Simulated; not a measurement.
# The puckered SnSe monolayer under a gate

Aim: charge, voltage and capacitance of the puckered SnSe monolayer in a field-effect set-up.

Calculated with an electronic-structure code; plane-wave DFT, PBE-D3(BJ), built-in PAW, in the first sound run; inputs show where later runs differ.

### Step 1. The starting structure

The cell holds 4 atoms: 2 Sn and 2 Se. Its edges and angles: a = 4.400 Å, b = 4.290 Å, c = 36.594 Å, α = 90.0°, β = 90.0°, γ = 90.0°. Vacuum lies along c.

Coordinates:

```cif
data_structure
_symmetry_space_group_name_H-M 'P 1'
_symmetry_Int_Tables_number 1
_cell_length_a 4.4000
_cell_length_b 4.2900
_cell_length_c 36.5936
_cell_angle_alpha 90.000
_cell_angle_beta 90.000
_cell_angle_gamma 90.000
_cell_volume 690.74
loop_
_atom_site_label
_atom_site_type_symbol
_atom_site_fract_x
_atom_site_fract_y
_atom_site_fract_z
_atom_site_occupancy
Sn1 Sn 0.06000 0.00000 0.46183 1
Se2 Se 0.44000 0.50000 0.46456 1
Se3 Se 0.94000 0.00000 0.53544 1
Sn4 Sn 0.56000 0.50000 0.53817 1
```

### Step 2. Relaxation

The starting cell is a guess, so the in-plane lattice and the atoms are relaxed first, with the slab cut off from its images along the normal.

input.yaml reads:

```yaml
crystal:
  lattice:
    - [4.4, 0.0, 0.0]
    - [0.0, 4.29, 0.0]
    - [0.0, 0.0, 36.5935999985]
  atoms:
    - { symbol: Sn, position: [0.06, 0.0, 0.461829391] }
    - { symbol: Se, position: [0.44, 0.5, 0.4645621092] }
    - { symbol: Se, position: [0.94, 0.0, 0.5354378908] }
    - { symbol: Sn, position: [0.56, 0.5, 0.538170609] }
  periodic: [true, true, false]
kpoints:
  mp_grid: { grid: [8, 8, 1] }
hamiltonian:
  xc: pbe
  dispersion: d3bj
scf:
  occupations: { method: fermi_dirac, width: 0.05 }
  convergence: { dr2_threshold: 1.0e-09 }
relax:
  f_tol: 0.004
  max_steps: 90
  cell: {}
output:
  write_potential: true
  write_density: true
  volumetric_format: npy
```

Run with:

```bash
$ dft run input.yaml --threads 4 --pin off --max-ram 16384MiB --backend cpu --events-out ev --progress --plain --runs-dir out
```

Numbers of over 12 decimals in the logs are rounded to 6 here.

The program printed:

```text
Warning: relax.cell: scf.convergence.dr2_threshold = 1e-9 eV is looser than the 2.44384949048e-10 eV advised for a relaxation that steers and ends on the stress (1e-10 eV for each atom of the cell: 4, times the square of relax.cell.stress_2d_tol = 0.05 N/m over 12.8 Å (the atoms' height at the walk's start and 5 Å past either face), 3.908e-2 GPa, over a crystal's default 0.05). What an SCF threshold leaves in a stress goes as its square root, and in the free energy as the threshold itself, and one threshold admits the most on a small cell: [figures from the program's tests cut] Set scf.convergence.dr2_threshold to 2.44384949048e-10 eV or tighter. [rest of the remark cut]
Engine: dft, aarch64-unknown-linux-gnu
Pseudopotentials: kind: paw
Pseudopotential: Sn, paw, valence charge 14, recommended cutoff 420 eV (normal), Sn.paw
Pseudopotential: Se, paw, valence charge 16, recommended cutoff 420 eV (normal), Se.paw
Functional definition: PBE
  parameter kappa = 0.804
  parameter beta = 0.066725
  exchange = pbe_x(kappa = kappa, mu = beta*pi^2/3)
  correlation = pbe_c(beta = beta)
Crystal: 4 atoms, lattice volume = 690.741 Å³
Basis set: ecut = 420 eV, 13555 PW (Γ), exchange–correlation on 60×60×500 points (8 copies of the dense FFT grid, shifted against one another)
Bands: 36, of which v1, the nominal top of the filled ones, is band 30 counted from 1 (29 counted from 0)
Symmetry: 4 space group operations
Space group: Pmn21 (ITA 31), of the structure as read, at distance tolerance 8.8e-5 Å
k-points: 25 of 64 (time reversal used)
Non-local potential: Sn, projectors of the file, l = 0: 2, l = 1: 2, l = 2: 2, l = 3: 2
Non-local potential: Se, projectors of the file, l = 0: 2, l = 1: 2, l = 2: 3, l = 3: 1
PAW form: soft (Blöchl's): semilocal exchange-correlation on the pseudo side does not see the compensation charge
PAW one-centre angular grid: Sn, 590 points (default); XC on 64 Gauss nodes
PAW one-centre angular grid: Se, 590 points (default); XC on 64 Gauss nodes
Initial density: superposition of atomic densities (neutral atoms: chi_scale 0, normalization atom), corrected by the library's trained network
Initial wavefunctions: pseudopotential atomic-orbital guess
Functional: x = pbe(κ = 0.804, μ = 0.219515), c = pbe(β = 0.066725)
SCF iter   1: F=—  HF=-22988.942436 eV  |F-HF|=—  |Δ(HF+E_count)|=         —  Δρ=7.27e-4  dr2=6.09e-3  ethr=1.77e-3  ⟨swp⟩=11.4  Hψ=4784  notcnv=0
preconditioner: auto → Resta (q_TF=auto, 1.816 Å⁻¹)  ε∞=1.6  [insulator: Δε(μ)=1.281 eV  Ē_g=8.505 eV  σ=0.050 eV  W_gap=1.00  n_scr=72 (ndim 8)  ℏωp=6.3 eV  f_vac=0.804  D(μ)=0.00/eV (n_scr^D=0)  ε∞_Penn≈1.6  vacuum switching on, ρ_ref=5.2e-3 e/Å³]
SCF iter   2: F=—  HF=-22988.937871 eV  |F-HF|=—  |Δ(HF+E_count)|=   4.56e-3  Δρ=3.80e-4  dr2=1.34e-3  ethr=1.02e-5  ⟨swp⟩=3.4  Hψ=2256  notcnv=0  defer=29
SCF iter   3: F=—  HF=-22988.938037 eV  |F-HF|=—  |Δ(HF+E_count)|=   1.65e-4  Δρ=1.64e-4  dr2=2.37e-4  ethr=2.24e-6  ⟨swp⟩=2.4  Hψ=1423  notcnv=0  defer=29
SCF iter   4: F=—  HF=-22988.938218 eV  |F-HF|=—  |Δ(HF+E_count)|=   1.81e-4  Δρ=5.77e-5  dr2=5.22e-5  ethr=3.95e-7  ⟨swp⟩=3.0  Hψ=1664  notcnv=0  defer=29
SCF iter   5: F=—  HF=-22988.938175 eV  |F-HF|=—  |Δ(HF+E_count)|=   4.33e-5  Δρ=2.15e-5  dr2=4.04e-6  ethr=8.69e-8  ⟨swp⟩=3.5  Hψ=1561  notcnv=0  defer=29
SCF iter   6: F=—  HF=-22988.938131 eV  |F-HF|=—  |Δ(HF+E_count)|=   4.35e-5  Δρ=8.14e-6  dr2=7.22e-7  ethr=6.73e-9  ⟨swp⟩=3.0  Hψ=1810  notcnv=0  defer=28
SCF iter   7: F=—  HF=-22988.938131 eV  |F-HF|=—  |Δ(HF+E_count)|=   4.38e-8  Δρ=1.96e-6  dr2=3.31e-8  ethr=1.20e-9  ⟨swp⟩=2.9  Hψ=1823  notcnv=0  defer=28
SCF iter   8: F=—  HF=-22988.938131 eV  |F-HF|=—  |Δ(HF+E_count)|=   7.44e-8  Δρ=4.40e-7  dr2=3.32e-9  ethr=5.52e-11  ⟨swp⟩=3.0  Hψ=1845  notcnv=0  defer=28
SCF iter   9: F=-22988.938131 eV  HF=-22988.938131 eV  |F-HF|=2.61e-9  |Δ(HF+E_count)|=  8.99e-10  Δρ=1.79e-7  dr2=3.54e-10  ethr=1.67e-12  ⟨swp⟩=11.1  Hψ=5835  notcnv=0
SCF 1 converged in 9 iterations: F = -22988.938131 eV  dr2 = 3.54e-10
  greatest PAW one-centre occupation: 1.000 electrons in one spin orbital (limit 2), on the Se atom at site 1 (counted from 0), in its partial waves of l = 2
relax step   1: F+E_penalty+E_count = -22988.93813124 eV  Δ(F+E_penalty+E_count) = +0.000e0 eV  max|allowed force component| = 7.016e-1 eV/Å  Δτ_max = 0.0000 Å  P = +2.214 N/m  Ω = 690.741 Å³  fix = [c, alpha, beta]  reactions: c +0.000 N/m  (9 SCF iters, accepted)
Crystal: 4 atoms, lattice volume = 695.783 Å³
Basis set: ecut = 420 eV, 13639 PW (Γ), exchange–correlation on 60×60×500 points (8 copies of the dense FFT grid, shifted against one another)
Initial density: handed on by an earlier stage of this run
Initial wavefunctions: those handed on with the density
iter 1 solved again at ethr=2.62e-4 eV; its pass at ethr=3.10e-3 eV (dr2=1.57e-1 eV) is discarded
SCF iter   1: F=—  HF=-22989.078728 eV  |F-HF|=—  |Δ(HF+E_count)|=         —  Δρ=3.57e-3  dr2=1.58e-1  ethr=2.62e-4  ⟨swp⟩=2.4  Hψ=5390  notcnv=0
preconditioner: auto → Resta (q_TF=auto, 1.813 Å⁻¹)  ε∞=1.6  [insulator: Δε(μ)=1.243 eV  Ē_g=8.112 eV  σ=0.050 eV  W_gap=1.00  n_scr=72 (ndim 8)  ℏωp=6.3 eV  f_vac=0.800  D(μ)=0.00/eV (n_scr^D=0)  ε∞_Penn≈1.6  vacuum switching on, ρ_ref=4.8e-3 e/Å³]
SCF iter   2: F=—  HF=-22989.045833 eV  |F-HF|=—  |Δ(HF+E_count)|=   3.29e-2  Δρ=1.99e-3  dr2=2.63e-2  ethr=2.62e-4  ⟨swp⟩=4.3  Hψ=1812  notcnv=0
SCF iter   3: F=—  HF=-22989.043691 eV  |F-HF|=—  |Δ(HF+E_count)|=   2.14e-3  Δρ=8.53e-4  dr2=5.49e-3  ethr=4.38e-5  ⟨swp⟩=3.4  Hψ=1830  notcnv=0
SCF iter   4: F=—  HF=-22989.043725 eV  |F-HF|=—  |Δ(HF+E_count)|=   3.44e-5  Δρ=1.76e-4  dr2=2.74e-4  ethr=9.14e-6  ⟨swp⟩=3.2  Hψ=1646  notcnv=0
SCF iter   5: F=—  HF=-22989.043770 eV  |F-HF|=—  |Δ(HF+E_count)|=   4.44e-5  Δρ=5.20e-5  dr2=2.01e-5  ethr=4.56e-7  ⟨swp⟩=2.5  Hψ=1482  notcnv=0
SCF iter   6: F=—  HF=-22989.043766 eV  |F-HF|=—  |Δ(HF+E_count)|=   4.11e-6  Δρ=1.96e-5  dr2=3.43e-6  ethr=3.36e-8  ⟨swp⟩=3.8  Hψ=2086  notcnv=0
SCF iter   7: F=—  HF=-22989.043720 eV  |F-HF|=—  |Δ(HF+E_count)|=   4.58e-5  Δρ=3.90e-6  dr2=1.01e-7  ethr=5.72e-9  ⟨swp⟩=3.8  Hψ=1897  notcnv=0
SCF iter   8: F=—  HF=-22989.043720 eV  |F-HF|=—  |Δ(HF+E_count)|=   1.71e-7  Δρ=1.22e-6  dr2=8.38e-9  ethr=1.69e-10  ⟨swp⟩=3.0  Hψ=1529  notcnv=0
SCF iter   9: F=-22989.043720 eV  HF=-22989.043720 eV  |F-HF|=7.09e-10  |Δ(HF+E_count)|=   3.27e-8  Δρ=2.77e-7  dr2=4.07e-10  ethr=1.67e-12  ⟨swp⟩=11.7  Hψ=6031  notcnv=0
SCF 2 converged in 9 iterations: F = -22989.043720 eV  dr2 = 4.07e-10
[...]
SCF iter   7: F=—  HF=-22989.092990 eV  |F-HF|=—  |Δ(HF+E_count)|=   2.50e-7  Δρ=1.12e-6  dr2=1.02e-8  ethr=3.28e-10  ⟨swp⟩=3.4  Hψ=1595  notcnv=0
SCF iter   8: F=-22989.092990 eV  HF=-22989.092990 eV  |F-HF|=6.18e-9  |Δ(HF+E_count)|=   2.26e-8  Δρ=3.56e-7  dr2=6.19e-10  ethr=1.67e-12  ⟨swp⟩=11.8  Hψ=6325  notcnv=0
SCF 3 converged in 8 iterations: F = -22989.092990 eV  dr2 = 6.19e-10
relax step   3: F+E_penalty+E_count = -22989.09298992 eV  Δ(F+E_penalty+E_count) = -4.927e-2 eV  max|allowed force component| = 4.153e-2 eV/Å  Δτ_max = 0.0932 Å  P = +0.158 N/m  Ω = 696.473 Å³  energy of the carried Pulay correction = -1.557e-4 eV  fix = [c, alpha, beta]  reactions: c +0.000 N/m  (8 SCF iters, accepted)
[...]
relax step   4: F+E_penalty+E_count = -22989.09541269 eV  Δ(F+E_penalty+E_count) = -2.423e-3 eV  max|allowed force component| = 2.226e-2 eV/Å  Δτ_max = 0.0200 Å  P = +0.103 N/m  Ω = 700.410 Å³  energy of the carried Pulay correction = -2.619e-4 eV  fix = [c, alpha, beta]  reactions: c +0.000 N/m  (7 SCF iters, accepted)
[...]
relax step   5: F+E_penalty+E_count = -22989.09659302 eV  Δ(F+E_penalty+E_count) = -1.180e-3 eV  max|allowed force component| = 5.654e-3 eV/Å  Δτ_max = 0.0095 Å  P = +0.011 N/m  Ω = 703.043 Å³  energy of the carried Pulay correction = -3.326e-4 eV  fix = [c, alpha, beta]  reactions: c +0.000 N/m  (7 SCF iters, accepted)
[...]
relax step   6: F+E_penalty+E_count = -22989.09682197 eV  Δ(F+E_penalty+E_count) = -2.289e-4 eV  max|allowed force component| = 1.920e-3 eV/Å  Δτ_max = 0.0042 Å  P = +0.017 N/m  Ω = 703.288 Å³  energy of the carried Pulay correction = -3.392e-4 eV  fix = [c, alpha, beta]  reactions: c +0.000 N/m  (7 SCF iters, accepted)
Basis set: ecut = 420 eV, 13775 PW (Γ), exchange–correlation on 64×60×500 points (8 copies of the dense FFT grid, shifted against one another)
Initial wavefunctions: pseudopotential atomic-orbital guess (no wavefunctions were taken with the density)
iter 1 solved again at ethr=8.34e-7 eV; its pass at ethr=3.10e-3 eV (dr2=5.01e-4 eV) is discarded
SCF iter   1: F=—  HF=-22989.087358 eV  |F-HF|=—  |Δ(HF+E_count)|=         —  Δρ=1.45e-4  dr2=3.55e-6  ethr=8.34e-7  ⟨swp⟩=5.9  Hψ=7942  notcnv=0
preconditioner: auto → Resta (q_TF=auto, 1.810 Å⁻¹)  ε∞=1.6  [insulator: Δε(μ)=1.243 eV  Ē_g=8.233 eV  σ=0.050 eV  W_gap=1.00  n_scr=72 (ndim 8)  ℏωp=6.3 eV  f_vac=0.805  D(μ)=0.00/eV (n_scr^D=0)  ε∞_Penn≈1.6  vacuum switching on, ρ_ref=4.9e-3 e/Å³]
SCF iter   2: F=—  HF=-22989.093694 eV  |F-HF|=—  |Δ(HF+E_count)|=   6.34e-3  Δρ=7.25e-5  dr2=8.80e-7  ethr=5.92e-9  ⟨swp⟩=4.5  Hψ=2054  notcnv=0
SCF iter   3: F=—  HF=-22989.096915 eV  |F-HF|=—  |Δ(HF+E_count)|=   3.22e-3  Δρ=1.15e-5  dr2=2.06e-7  ethr=1.47e-9  ⟨swp⟩=3.1  Hψ=1338  notcnv=0
SCF iter   4: F=—  HF=-22989.097102 eV  |F-HF|=—  |Δ(HF+E_count)|=   1.86e-4  Δρ=2.55e-6  dr2=9.43e-9  ethr=3.43e-10  ⟨swp⟩=3.1  Hψ=1546  notcnv=0
iter 5 met the thresholds in force, and the SCF goes on: an eigenvalue changes by 9.84 meV, over its tolerance of 1.10 meV (output.eigenvalues, Limitations)
SCF iter   5: F=-22989.097124 eV  HF=-22989.097123 eV  |F-HF|=1.14e-6  |Δ(HF+E_count)|=   2.14e-5  Δρ=4.28e-7  dr2=7.48e-10  ethr=1.67e-12  ⟨swp⟩=15.2  Hψ=7711  notcnv=0
iter 6 met the thresholds in force, and the SCF goes on: an eigenvalue changes by 1.11 meV, over its tolerance of 1.03 meV (output.eigenvalues, Limitations)
SCF iter   6: F=-22989.097124 eV  HF=-22989.097124 eV  |F-HF|=7.48e-8  |Δ(HF+E_count)|=   1.07e-6  Δρ=1.21e-7  dr2=1.53e-10  ethr=1.25e-12  ⟨swp⟩=8.2  Hψ=5548  notcnv=0
Mixer restart at iter 6: flushing history
SCF iter   7: F=-22989.097124 eV  HF=-22989.097124 eV  |F-HF|=5.46e-10  |Δ(HF+E_count)|=   7.52e-8  Δρ=1.68e-7  dr2=4.57e-10  ethr=1.00e-12  ⟨swp⟩=8.0  Hψ=5552  notcnv=0
SCF 7 converged in 7 iterations: F = -22989.097124 eV  dr2 = 4.57e-10
relax step   7: F+E_penalty+E_count = -22989.09712419 eV  Δ(F+E_penalty+E_count) = -3.022e-4 eV  max|allowed force component| = 1.873e-3 eV/Å  Δτ_max = 0.0000 Å  P = +0.015 N/m  Ω = 703.288 Å³  fix = [c, alpha, beta]  reactions: c +0.000 N/m  stress off target by 2.91e-2 N/m on what of the cell is left free  SCF on the basis re-selected at this cell (its energy is not comparable with the rows above)  (7 SCF iters)
basis re-selected at this cell: Δ(F+E_penalty+E_count) = -3.022e-4 eV, ΔP = -0.002 N/m vs the last step (what re-selecting the basis moved, of the pressure what is left beyond the Pulay correction that the steps carried, after the strain that the cell walked since its last selection, with what the two solves' SCF thresholds leave and, on support functions, any second-order correction that the steps lacked; it is no measure of the basis error at this ecutwfc). The dense FFT grid was sized anew with the basis: this SCF ran on 32×30×250 points, the steps before it on 30×30×250, so part of this shift can come from that change (see relax.cell in the input reference). [rest of the remark cut]
SCF converged after 7 iterations
an eigenvalue changed by more than its tolerance at an iteration that met the thresholds in force, so the SCF went on 2 times, its first undamped step at iteration 6: the last check found none over its tolerance
Free energy (F): -22989.097124 eV
Harris-Foulkes:  -22989.097124 eV  (|F-HF|=5.46e-10)
Internal energy: -22989.097124 eV  (E = F + TS)
E sigma→0 (E₀):  -22989.097124 eV
Entropy (-TS):   -0.000000 eV (-0.000 meV/atom)
Fermi energy:    -3.904494 eV
--- Per-component energies (eV) ---
  E_band       = -1734.013851
  E_kinetic    = 605.733138
  E_local      = -134091.302500  (includes V_loc(G=0)·N_el)
  E_nonlocal   = -1257.186889
  E_hartree    = 66829.510865
  E_xc         = -973.700565
  E_vxc        = -387.667315  (∫ρ·V_xc dr)
  E_paw        = -12089.027802  (= ΣΔE_a)
  E_vpaw       = -262.611914  (= ΣTr[D̂ρ^β])
  E_aug_tail   = -0.001173  (compensation charges beyond the density's cutoff)
  E_ewald      = 57987.825137
  E_disp       = -0.947336  (pairwise vdW)
  E_smearing   = -0.000000  (= −TS)
  E_closure    = 0.000000  (closes the sum)
  Σ components = -22989.097124   (vs F -22989.097124, Δ=0.00e0)
--- Forces (eV/Å), atoms counted from 1 ---
  atom   1  Sn    -0.00187286     0.00000000    -0.00112742
  atom   2  Se     0.00187329     0.00000000     0.00170036
  atom   3  Se     0.00187329     0.00000000    -0.00170036
  atom   4  Sn    -0.00187286     0.00000000     0.00112742
  max |Σ_I F_I| component: 8.54e-7 eV/Å
--- 2D stress c σ (N/m, compression-positive) ---
        0.029100       0.000000       0.000000
        0.000000       0.000623       0.000000
        0.000000       0.000000       0.000000
  P = ½ c Tr σ = 0.0149 N/m
--- Band table (eV; the first three rows and the last of 25) ---
  k-point 0: bands = [... 26 lower, -7.3116, -6.1196, -6.1109, -4.8122, -2.9549, -1.3298, -0.8949, -0.5847, ... 2 higher]
  k-point 1: bands = [... 26 lower, -7.1637, -6.1415, -5.8156, -4.8830, -2.8732, -1.2733, -1.0584, -0.9990, ... 2 higher]
  k-point 2: bands = [... 26 lower, -6.8257, -6.0391, -5.3060, -5.1103, -2.6011, -2.4072, -1.6926, -1.1690, ... 2 higher]
  k-point 24: bands = [... 26 lower, -7.5933, -7.5933, -6.0055, -6.0055, -1.2325, -1.2325, 0.1322, 0.1322, ... 2 higher]
  the weakly bound empty levels are not read free of the cell's end (no_gap_told)
--- Relaxed structure (6 steps of the walk, 6 accepted, 1 SCFs on fresh bases) ---
  F+E_penalty+E_count = -22989.09712419 eV   max|allowed force component| = 1.873e-3 eV/Å   (the final SCF, on the basis selected at the relaxed cell)
  cell:  # Å, volume = 703.2883 Å³
    - [4.503670, 0.0, 0.0]
    - [0.0, 4.267383, 0.0]
    - [0.0, 0.0, 36.5935999985]
  atoms:
    - { symbol: Sn, position: [0.038272, 0.0, 0.460865] }
    - { symbol: Se, position: [0.461728, 0.500000, 0.465255] }
    - { symbol: Se, position: [0.961728, 0.0, 0.534745] }
    - { symbol: Sn, position: [0.538272, 0.500000, 0.539135] }
```

Elapsed: 1.8 min, on 4 threads of Arm Neoverse V1, shared host; peak memory 1.2 GiB; 7.1 min of CPU time.

Step by step:

```
step  energy less that of the first step (eV)  largest force component (eV/Å)  volume (Å³)
   1                                   0.0000                          0.7016       690.74
   2                                  -0.1056                          0.4578       695.78
   3                                  -0.1549                          0.0415       696.47
   4                                  -0.1573                          0.0223       700.41
   5                                  -0.1585                          0.0057       703.04
   6                                  -0.1587                          0.0019       703.29
  7*                                  -0.1590                          0.0019       703.29
```

Relaxation steps marked * repeat the geometry before them on a plane-wave basis chosen anew for their cell, so energy and pressure can jump there.

The run keeps the 4 symmetry operations that it works with, so distortions that break them were not tested.

```
cell as run  before  after  change
      a (Å)   4.400  4.504  +2.4 %
      b (Å)   4.290  4.267  -0.5 %
```

The atoms that moved most (Å, along periodic axes as changes of fractional coordinates times the final cell, across vacuum about the mean position):

```
atom      dx     dy      dz  length
 Sn4  -0.098  0.000   0.035   0.104
 Sn1  -0.098  0.000  -0.035   0.104
 Se3   0.098  0.000  -0.025   0.101
 Se2   0.098  0.000   0.025   0.101
```

The relaxed structure:

```xyz
4
Lattice="4.5037 0.0000 0.0000 0.0000 4.2674 0.0000 0.0000 0.0000 36.5936" Properties=species:S:1:pos:R:3
Sn    0.1724    0.0000   16.8647
Se    2.0795    2.1337   17.0254
Se    4.3313    0.0000   19.5682
Sn    2.4242    2.1337   19.7289
```

The lattice constant a goes from 4.400 to 4.504 Å.

[end of part 1 of 4]

[Logs are printed without paths, hosts, clocks, repeated set-up lines and the standing remarks that a program may print on its own settings, such as how far it seeks lower states.]

[Hosts, paths, dates, database ids (printed as entryN), source tags and the programs' standing remarks are cut or masked in the printed files.]

[Maps of the electrostatic potential energy from the program leave out the sawtooth potential of an applied field or a dipole correction, so their vacuum need not be flat; planar profiles and work functions include it.]
